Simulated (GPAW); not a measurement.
# WGe2N4 monolayer in an electric field

Wanted: the out-of-plane polarisability of WGe2N4 monolayer.

Calculated with GPAW 26.7.0; GPAW, PAW setups; layer in a repeated cell with vacuum, relaxation of atoms and in-plane cell, in the first sound run; inputs show where later runs differ.

## 1. The starting structure

The cell holds 7 atoms: 4 N, 2 Ge and 1 W. Cell: a = 3.020 Å, b = 3.020 Å, c = 25.364 Å, α = 90.0°, β = 90.0°, γ = 120.0°. Vacuum lies along c.

## 2. Relaxation

The atoms are relaxed first, since the surface dipole, and with it the work function, follows the positions of the outer layers.

File run.py:

```python
import json
import numpy as np
from ase import Atoms
from ase.filters import FrechetCellFilter
from ase.optimize import BFGS
from gpaw import GPAW, PW

slab = Atoms(
    ['N', 'Ge', 'N', 'W', 'N', 'Ge', 'N'],
    positions=[
        [0.00000, 0.00000, 9.00000],
        [-0.00000, 1.74360, 9.58776],
        [-0.00000, 1.74360, 11.42776],
        [0.00000, 0.00000, 12.68226],
        [-0.00000, 1.74360, 13.93676],
        [-0.00000, 1.74360, 15.77676],
        [0.00000, 0.00000, 16.36453]],
    cell=[[3.02, 0.0, 0.0], [-1.51, 2.6154, 0.0], [0.0, 0.0, 25.3645]],
    pbc=[True, True, True])

slab.calc = GPAW(mode=PW(600), xc='PBE', kpts={'size': (12, 12, 1), 'gamma': True},
                 occupations={'name': 'fermi-dirac', 'width': 0.05}, nbands='200%',
                 convergence={'density': 1e-05}, maxiter=200,
                 symmetry={'tolerance': 1e-3}, txt='slab.txt')
result = {}
# The in-plane cell is free; stress needs a cell that repeats along all three vectors
path = []
opt = BFGS(FrechetCellFilter(slab, mask=[1, 1, 0, 0, 0, 1]), maxstep=0.2)
opt.attach(lambda: path.append((slab.get_potential_energy(), slab.positions.tolist(), slab.get_forces().tolist())))
result['relaxed'] = bool(opt.run(fmax=0.02, steps=45))
result['path'] = path
result['cell'] = slab.cell.tolist()
print('in-plane lattice', slab.cell.cellpar().round(4)[[0, 1, 5]])
energy = slab.get_potential_energy()
fermi = slab.calc.get_fermi_level()
v = slab.calc.get_electrostatic_potential().mean((0, 1)) - fermi
n = slab.calc.get_pseudo_density().mean((0, 1))
L = slab.cell[2, 2]
z = np.arange(len(v)) * L / len(v)
low, high = slab.positions[:, 2].min(), slab.positions[:, 2].max()
below, above = np.interp([low - 6.8, high + 6.8], z, v)
slopes = [np.interp(x, z, np.gradient(v, z)) for x in (low - 6.8, high + 6.8)]
eps = np.array([[slab.calc.get_eigenvalues(k, s) for k in range(len(slab.calc.get_ibz_k_points()))]
                for s in range(slab.calc.get_number_of_spins())]) - fermi
top, bottom = eps[eps < 0].max(), eps[eps > 0].min()
dipole = slab.get_dipole_moment()[2]
print(f'energy {energy:.4f} eV, Fermi level {fermi:.4f} eV, dipole {dipole:.5f} e A')
print(f'potential 6.8 A off the faces, from the Fermi level: lower {below:.4f} eV, upper {above:.4f} eV')
print(f'slope of the potential there: lower {slopes[0]:.5f}, upper {slopes[1]:.5f} eV/A')
print(f'nearest levels on the mesh: {top:.4f} and {bottom:.4f} eV')
print('magnetic moment', round(slab.get_magnetic_moment(), 3))
result.update(energy=energy, fermi=fermi, dipole=dipole, below=below, above=above, slopes=slopes, edges=[top, bottom],
              z=z.tolist(), v=v.tolist(), n=n.tolist(), positions=slab.positions.tolist(),
              forces=slab.get_forces(apply_constraint=False).tolist(), moments=slab.get_magnetic_moments().tolist())
json.dump(result, open('result.json', 'w'))
```

Command:

```sh
> OMP_NUM_THREADS=1 OPENBLAS_NUM_THREADS=1 python run.py
```

The program printed:

```text
Step          Energy          fmax
BFGS:    0      -54.962135        1.789818
BFGS:    1      -55.035951        0.691313
BFGS:    2      -55.060865        0.443252
BFGS:    3      -55.064299        0.357379
BFGS:    4      -55.062900        0.307941
BFGS:    5      -55.056140        0.384186
BFGS:    6      -55.044546        0.389432
BFGS:    7      -55.035623        0.206269
BFGS:    8      -55.033338        0.062261
BFGS:    9      -55.034359        0.057229
BFGS:   10      -55.038119        0.052780
BFGS:   11      -55.041031        0.042837
BFGS:   12      -55.042616        0.022273
BFGS:   13      -55.041598        0.003987
in-plane lattice [  2.9835   2.9835 120.    ]
energy -55.0416 eV, Fermi level 1.4244 eV, dipole 0.00205 e A
potential 6.8 A off the faces, from the Fermi level: lower 4.7399 eV, upper 4.7382 eV
slope of the potential there: lower -0.00031, upper 0.00115 eV/A
nearest levels on the mesh: -0.8917 and 0.8335 eV
magnetic moment 0.0
```

It took 24 min on 1 thread of Arm Neoverse V1, shared host; peak memory 0.51 GiB.

This step gave:

```yaml
dipole_along_the_normal: 0.002053 e·Å
levels_nearest_the_fermi_level_on_the_mesh: -0.8917, 0.8335 eV from the Fermi level
```

The electrostatic potential energy of an electron (without an applied field's), less the Fermi level, planar mean oscillates, so the rows of the table below give means over windows of 1.06 Å about each position, cut where the curve ends. Its maxima inside the range that stand out by 2 % of the span (Å: eV): 10.7: -0.449, 11.8: -9.53, 13.6: -9.53, 14.6: -0.452. Its minima: 9.5: -24.3, 11.4: -13.3, 12.7: -28.6, 13.9: -13.3, 15.9: -24.4.

Electrostatic potential energy of an electron (without an applied field's), less the Fermi level, planar mean against z; means over each step:

```csv
z (Å),"electrostatic potential energy of an electron (without an applied field's), less the Fermi level, planar mean (eV)"
0.53,4.74
1.59,4.74
2.65,4.74
3.71,4.74
4.77,4.74
5.83,4.73
6.89,4.67
7.95,2.30
9.01,-18.1
10.07,-11.6
11.13,-6.12
12.19,-17.7
13.25,-16.5
14.31,-5.39
15.37,-13.2
16.43,-16.6
17.49,2.83
18.55,4.68
19.61,4.73
20.67,4.73
21.73,4.74
22.79,4.74
23.85,4.74
24.91,4.74
```

Table of pseudo valence density, planar mean by z:

```csv
z (Å),"pseudo valence density, planar mean (e/Å³)"
6,1.4e-4
7,0.00382
8,0.117
9,0.877
10,0.310
11,0.438
12,0.699
13,1.17
14,0.704
15,0.226
16,0.470
17,0.372
18,0.0129
19,4.7e-4
20,1.9e-5
```

The relaxation lowered the energy of the cell by 0.0795 eV (energies extrapolated to zero smearing; the optimiser's log prints free energies). The largest force left on a free atom is 0.0040 eV/Å.

## 3. The slab's potential

The work function is the vacuum plateau of the electrostatic potential less the Fermi level; a dipole layer lets the two faces have plateaus of their own.

This step: GPAW, PAW setups; slab in vacuum (GPAW 26.7.0).

The cell differs from the one that the last finished run ended in (c 25.364 → 25.595 Å).

Changes to run.py since step 2:

```diff
@@ -3,4 +3,2 @@
 from ase import Atoms
-from ase.filters import FrechetCellFilter
-from ase.optimize import BFGS
 from gpaw import GPAW, PW
@@ -11,24 +9,17 @@
         [0.00000, 0.00000, 9.00000],
-        [-0.00000, 1.74360, 9.58776],
-        [-0.00000, 1.74360, 11.42776],
-        [0.00000, 0.00000, 12.68226],
-        [-0.00000, 1.74360, 13.93676],
-        [-0.00000, 1.74360, 15.77676],
-        [0.00000, 0.00000, 16.36453]],
-    cell=[[3.02, 0.0, 0.0], [-1.51, 2.6154, 0.0], [0.0, 0.0, 25.3645]],
-    pbc=[True, True, True])
+        [0.00000, 1.72251, 9.67116],
+        [0.00000, 1.72251, 11.56526],
+        [-0.00000, -0.00000, 12.79728],
+        [-0.00000, 1.72251, 14.02929],
+        [0.00000, 1.72251, 15.92340],
+        [0.00000, -0.00000, 16.59456]],
+    cell=[[2.98348, -0.0, 0.0], [-1.49174, 2.58377, 0.0], [0.0, 0.0, 25.5946]],
+    pbc=[True, True, False])
 
-slab.calc = GPAW(mode=PW(600), xc='PBE', kpts={'size': (12, 12, 1), 'gamma': True},
+slab.calc = GPAW(mode=PW(500), xc='PBE', kpts={'size': (12, 12, 1), 'gamma': True},
                  occupations={'name': 'fermi-dirac', 'width': 0.05}, nbands='200%',
                  convergence={'density': 1e-05}, maxiter=200,
+                 poissonsolver={'dipolelayer': 'xy'},
                  symmetry={'tolerance': 1e-3}, txt='slab.txt')
 result = {}
-# The in-plane cell is free; stress needs a cell that repeats along all three vectors
-path = []
-opt = BFGS(FrechetCellFilter(slab, mask=[1, 1, 0, 0, 0, 1]), maxstep=0.2)
-opt.attach(lambda: path.append((slab.get_potential_energy(), slab.positions.tolist(), slab.get_forces().tolist())))
-result['relaxed'] = bool(opt.run(fmax=0.02, steps=45))
-result['path'] = path
-result['cell'] = slab.cell.tolist()
-print('in-plane lattice', slab.cell.cellpar().round(4)[[0, 1, 5]])
 energy = slab.get_potential_energy()
```

The program printed:

```text
energy -53.3784 eV, Fermi level 1.3926 eV, dipole 0.00077 e A
potential 6.8 A off the faces, from the Fermi level: lower 4.7059 eV, upper 4.7260 eV
slope of the potential there: lower -0.00064, upper 0.00064 eV/A
nearest levels on the mesh: -0.8941 and 0.8368 eV
magnetic moment 0.0
```

It took 79 s on 1 thread; peak memory 0.28 GiB.

This step gave:

| Property | Result |
| --- | --- |
| dipole along the normal | 7.65e-4 e·Å |
| levels nearest the Fermi level on the mesh | -0.8941, 0.8368 eV from the Fermi level |
| upper work function | 4.726 eV |
| lower work function | 4.706 eV |
| upper ionisation energy | 5.620 eV |

The electrostatic potential energy of an electron (without an applied field's), less the Fermi level, planar mean oscillates, so the rows of the table below give means over windows of 1.04 Å about each position, cut where the curve ends. Its maxima inside the range that stand out by 2 % of the span (Å: eV): 10.9: -0.489, 11.9: -9.49, 13.7: -9.49, 14.7: -0.480. Its minima: 9.7: -24.3, 11.6: -13.4, 12.8: -28.6, 14.0: -13.4, 15.9: -24.2.

The electrostatic potential energy of an electron (without an applied field's), less the Fermi level, planar mean by z; means over each step:

```csv
z (Å),"electrostatic potential energy of an electron (without an applied field's), less the Fermi level, planar mean (eV)"
0.52,4.71
1.56,4.71
2.60,4.71
3.64,4.70
4.68,4.70
5.72,4.70
6.76,4.67
7.80,3.71
8.84,-12.1
9.88,-17.6
10.92,-3.14
11.96,-13.0
13.00,-22.1
14.04,-8.95
15.08,-5.11
16.12,-21.5
17.16,-3.04
18.20,4.46
19.24,4.71
20.28,4.72
21.32,4.72
22.36,4.72
23.40,4.73
24.44,4.73
25.48,4.72
```

The pseudo valence density, planar mean oscillates, so the rows of the table below give means over windows of 1 Å about each position, cut where the curve ends. Its maxima inside the range that stand out by 2 % of the span (Å: e/Å³): 9.1: 0.881, 10.0: 0.314, 11.8: 0.769, 12.7: 1.65, 13.8: 0.769, 15.5: 0.314, 16.5: 0.881. Its minima: 9.7: 0.169, 10.6: 0.215, 12.1: 0.693, 13.5: 0.693, 15.0: 0.215, 15.9: 0.169.

The pseudo valence density, planar mean by z; means over each step:

```csv
z (Å),"pseudo valence density, planar mean (e/Å³)"
6,1.6e-4
7,0.00423
8,0.121
9,0.695
10,0.262
11,0.402
12,0.796
13,1.25
14,0.670
15,0.278
16,0.442
17,0.497
18,0.0317
19,0.00111
20,4.4e-5
```

Force by atom:

```csv
atom,x (eV/Å),y (eV/Å),z (eV/Å),size
N1,0.0000,0.0000,-0.0262,0.0262
Ge2,0.0000,0.0000,0.0654,0.0654
N3,0.0000,0.0000,-0.0626,0.0626
W4,0.0000,0.0000,0.0000,0.0000
N5,0.0000,0.0000,0.0626,0.0626
Ge6,0.0000,0.0000,-0.0654,0.0654
N7,0.0000,0.0000,0.0262,0.0262
```

The layer is gapped, so the Fermi level lies somewhere inside the gap, set by smearing and numerics, and these work functions are no property of the material; the band edges below the vacuum level are. The potential is flat to 6.4e-4 eV/Å where it is read, so the vacuum is wide enough.

## 4. Field on

A uniform field along the normal polarises the slab; the atoms stay fixed, so this is the electronic response alone.

Changes to run.py since step 3:

```diff
@@ -4,2 +4,3 @@
 from gpaw import GPAW, PW
+from gpaw.external import ConstantElectricField
 
@@ -22,2 +23,3 @@
                  poissonsolver={'dipolelayer': 'xy'},
+                 external=ConstantElectricField(-0.2, [0, 0, 1]),
                  symmetry={'tolerance': 1e-3}, txt='slab.txt')
```

The program printed:

```text
energy -53.3855 eV, Fermi level 1.3886 eV, dipole -0.07185 e A
potential 6.8 A off the faces, from the Fermi level: lower 3.8775 eV, upper 5.5640 eV
slope of the potential there: lower -0.00064, upper 0.00064 eV/A
nearest levels on the mesh: -0.8911 and 0.8396 eV
magnetic moment 0.0
```

Elapsed: 4.4 min, on 1 thread; peak memory 0.63 GiB.

This step gave:

```yaml
dipole_along_the_normal: -0.07185 e·Å
levels_nearest_the_fermi_level_on_the_mesh: -0.8911, 0.8396 eV from the Fermi level
potential_below_the_slab_the_applied_field_s_own_ramp_left_out: 3.877 eV from the Fermi level
potential_above_the_slab_the_applied_field_s_own_ramp_left_out: 5.564 eV from the Fermi level
```

The electrostatic potential energy of an electron (without an applied field's), less the Fermi level, planar mean oscillates, so the rows of the table below give means over windows of 1.04 Å about each position, cut where the curve ends. Its maxima inside the range that stand out by 2 % of the span (Å: eV): 10.9: -0.829, 11.9: -9.65, 13.7: -9.33, 14.7: -0.134. Its minima: 9.7: -24.8, 11.6: -13.6, 12.8: -28.6, 14.0: -13.1, 15.9: -23.7.

Electrostatic potential energy of an electron (without an applied field's), less the Fermi level, planar mean against z; means over each step:

```csv
z (Å),"electrostatic potential energy of an electron (without an applied field's), less the Fermi level, planar mean (eV)"
0.52,4.03
1.56,3.88
2.60,3.88
3.64,3.88
4.68,3.87
5.72,3.87
6.76,3.84
7.80,2.91
8.84,-12.8
9.88,-18.1
10.92,-3.48
11.96,-13.2
13.00,-22.0
14.04,-8.72
15.08,-4.70
16.12,-20.9
17.16,-2.29
18.20,5.29
19.24,5.55
20.28,5.56
21.32,5.56
22.36,5.56
23.40,5.56
24.44,5.56
25.48,5.40
```

Force by atom:

```csv
atom,x (eV/Å),y (eV/Å),z (eV/Å),size
N1,0.000,0.000,0.031,0.031
Ge2,0.000,0.000,-0.036,0.036
N3,-0.001,0.001,-0.016,0.016
W4,0.000,0.000,-0.006,0.006
N5,-0.001,0.001,0.108,0.108
Ge6,0.000,0.000,-0.166,0.166
N7,0.000,0.000,0.085,0.085
```

The dipole is now -0.0719 e Å, against 7.7e-4 in the run without a field.

## 5. Field on

Changes to run.py since step 4:

```diff
@@ -23,3 +23,3 @@
                  poissonsolver={'dipolelayer': 'xy'},
-                 external=ConstantElectricField(-0.2, [0, 0, 1]),
+                 external=ConstantElectricField(-0.1, [0, 0, 1]),
                  symmetry={'tolerance': 1e-3}, txt='slab.txt')
```

The program printed:

```text
energy -53.3801 eV, Fermi level 1.3902 eV, dipole -0.03592 e A
potential 6.8 A off the faces, from the Fermi level: lower 4.2969 eV, upper 5.1400 eV
slope of the potential there: lower -0.00064, upper 0.00064 eV/A
nearest levels on the mesh: -0.8920 and 0.8390 eV
magnetic moment 0.0
```

The job ended after 4.4 min (1 thread; peak memory 0.63 GiB).

This step gave:

- dipole along the normal: -0.03592 e·Å
- levels nearest the Fermi level on the mesh: -0.8920, 0.8390 eV from the Fermi level
- potential below the slab, the applied field's own ramp left out: 4.297 eV from the Fermi level
- potential above the slab, the applied field's own ramp left out: 5.140 eV from the Fermi level

The electrostatic potential energy of an electron (without an applied field's), less the Fermi level, planar mean oscillates, so the rows of the table below give means over windows of 1.04 Å about each position, cut where the curve ends. Its maxima inside the range that stand out by 2 % of the span (Å: eV): 10.9: -0.656, 11.9: -9.57, 13.7: -9.41, 14.7: -0.309. Its minima: 9.7: -24.5, 11.6: -13.5, 12.8: -28.6, 14.0: -13.2, 15.9: -24.0.

The electrostatic potential energy of an electron (without an applied field's), less the Fermi level, planar mean by z; means over each step:

```csv
z (Å),"electrostatic potential energy of an electron (without an applied field's), less the Fermi level, planar mean (eV)"
0.52,4.37
1.56,4.30
2.60,4.30
3.64,4.30
4.68,4.29
5.72,4.29
6.76,4.26
7.80,3.32
8.84,-12.5
9.88,-17.8
10.92,-3.31
11.96,-13.1
13.00,-22.0
14.04,-8.84
15.08,-4.91
16.12,-21.2
17.16,-2.67
18.20,4.87
19.24,5.12
20.28,5.13
21.32,5.14
22.36,5.14
23.40,5.14
24.44,5.14
25.48,5.06
```

Force by atom:

```csv
atom,x (eV/Å),y (eV/Å),z (eV/Å),size
N1,0.000,0.000,0.002,0.002
Ge2,0.000,0.000,0.015,0.015
N3,-0.001,0.001,-0.040,0.040
W4,0.000,0.000,-0.003,0.003
N5,-0.001,0.001,0.086,0.086
Ge6,0.000,0.000,-0.116,0.116
N7,0.000,0.000,0.056,0.056
```

The dipole is now -0.0359 e Å, against 7.7e-4 in the run without a field.

## 6. In a field

Changes to run.py since step 5:

```diff
@@ -23,3 +23,3 @@
                  poissonsolver={'dipolelayer': 'xy'},
-                 external=ConstantElectricField(-0.1, [0, 0, 1]),
+                 external=ConstantElectricField(-0.05, [0, 0, 1]),
                  symmetry={'tolerance': 1e-3}, txt='slab.txt')
```

The program printed:

```text
energy -53.3788 eV, Fermi level 1.3895 eV, dipole -0.01796 e A
potential 6.8 A off the faces, from the Fermi level: lower 4.5084 eV, upper 4.9298 eV
slope of the potential there: lower -0.00064, upper 0.00064 eV/A
nearest levels on the mesh: -0.8911 and 0.8399 eV
magnetic moment 0.0
```

Elapsed: 4.5 min, on 1 thread; peak memory 0.63 GiB.

The electrostatic potential energy of an electron (without an applied field's), less the Fermi level, planar mean oscillates, so the rows of the table below give means over windows of 1.04 Å about each position, cut where the curve ends. Its maxima inside the range that stand out by 2 % of the span (Å: eV): 10.9: -0.568, 11.9: -9.53, 13.7: -9.45, 14.7: -0.395. Its minima: 9.7: -24.4, 11.6: -13.4, 12.8: -28.6, 14.0: -13.3, 15.9: -24.1.

The electrostatic potential energy of an electron (without an applied field's), less the Fermi level, planar mean by z; means over each step:

```csv
z (Å),"electrostatic potential energy of an electron (without an applied field's), less the Fermi level, planar mean (eV)"
0.52,4.55
1.56,4.51
2.60,4.51
3.64,4.51
4.68,4.50
5.72,4.50
6.76,4.47
7.80,3.52
8.84,-12.3
9.88,-17.7
10.92,-3.22
11.96,-13.0
13.00,-22.0
14.04,-8.89
15.08,-5.01
16.12,-21.4
17.16,-2.86
18.20,4.66
19.24,4.91
20.28,4.92
21.32,4.93
22.36,4.93
23.40,4.93
24.44,4.93
25.48,4.89
```

## 7. In a field

Changes to run.py since step 6:

```diff
@@ -23,3 +23,3 @@
                  poissonsolver={'dipolelayer': 'xy'},
-                 external=ConstantElectricField(-0.05, [0, 0, 1]),
+                 external=ConstantElectricField(0.05, [0, 0, 1]),
                  symmetry={'tolerance': 1e-3}, txt='slab.txt')
```

The program printed:

```text
energy -53.3788 eV, Fermi level 1.3895 eV, dipole 0.01796 e A
potential 6.8 A off the faces, from the Fermi level: lower 4.9299 eV, upper 4.5083 eV
slope of the potential there: lower -0.00064, upper 0.00064 eV/A
nearest levels on the mesh: -0.8911 and 0.8399 eV
magnetic moment 0.0
```

Wall time 4.5 min (1 thread); peak memory 0.63 GiB.

## 8. Field on

Changes to run.py since step 7:

```diff
@@ -23,3 +23,3 @@
                  poissonsolver={'dipolelayer': 'xy'},
-                 external=ConstantElectricField(0.05, [0, 0, 1]),
+                 external=ConstantElectricField(0.1, [0, 0, 1]),
                  symmetry={'tolerance': 1e-3}, txt='slab.txt')
```

The program printed:

```text
energy -53.3801 eV, Fermi level 1.3903 eV, dipole 0.03592 e A
potential 6.8 A off the faces, from the Fermi level: lower 5.1401 eV, upper 4.2969 eV
slope of the potential there: lower -0.00064, upper 0.00064 eV/A
nearest levels on the mesh: -0.8920 and 0.8389 eV
magnetic moment 0.0
```

It took 4.5 min on 1 thread; peak memory 0.63 GiB.

The electrostatic potential energy of an electron (without an applied field's), less the Fermi level, planar mean oscillates, so the rows of the table below give means over windows of 1.04 Å about each position, cut where the curve ends. Its maxima inside the range that stand out by 2 % of the span (Å: eV): 10.9: -0.309, 11.9: -9.41, 13.7: -9.57, 14.7: -0.656. Its minima: 9.7: -24.0, 11.6: -13.2, 12.8: -28.6, 14.0: -13.5, 15.9: -24.5.

The electrostatic potential energy of an electron (without an applied field's), less the Fermi level, planar mean by z; means over each step:

z (Å), electrostatic potential energy of an electron (without an applied field's), less the Fermi level, planar mean (eV) and a bar from the least value:
```
     0.52        5.1 ##############################
     1.56        5.1 ##############################
     2.60        5.1 ##############################
     3.64        5.1 ##############################
     4.68        5.1 ##############################
     5.72        5.1 ##############################
     6.76        5.1 ##############################
     7.80        4.1 #############################
     8.84      -11.8 ###########
     9.88      -17.3 #####
    10.92       -3.0 #####################
    11.96      -12.9 ##########
    13.00      -22.1 
    14.04       -9.1 ##############
    15.08       -5.3 ##################
    16.12      -21.8 
    17.16       -3.4 #####################
    18.20        4.0 #############################
    19.24        4.3 #############################
    20.28        4.3 #############################
    21.32        4.3 #############################
    22.36        4.3 #############################
    23.40        4.3 #############################
    24.44        4.3 #############################
    25.48        4.4 #############################
```

The dipole is now 0.0359 e Å, against 7.7e-4 in the run without a field.

(Continued in part 2 of 2.)

[Logs are printed without paths, hosts, clocks, repeated set-up lines and the standing remarks that a program may print on its own settings, such as how far it seeks lower states.]

[Hosts, paths, dates, database ids (printed as entryN), source tags and the programs' standing remarks are cut or masked in the printed files.]
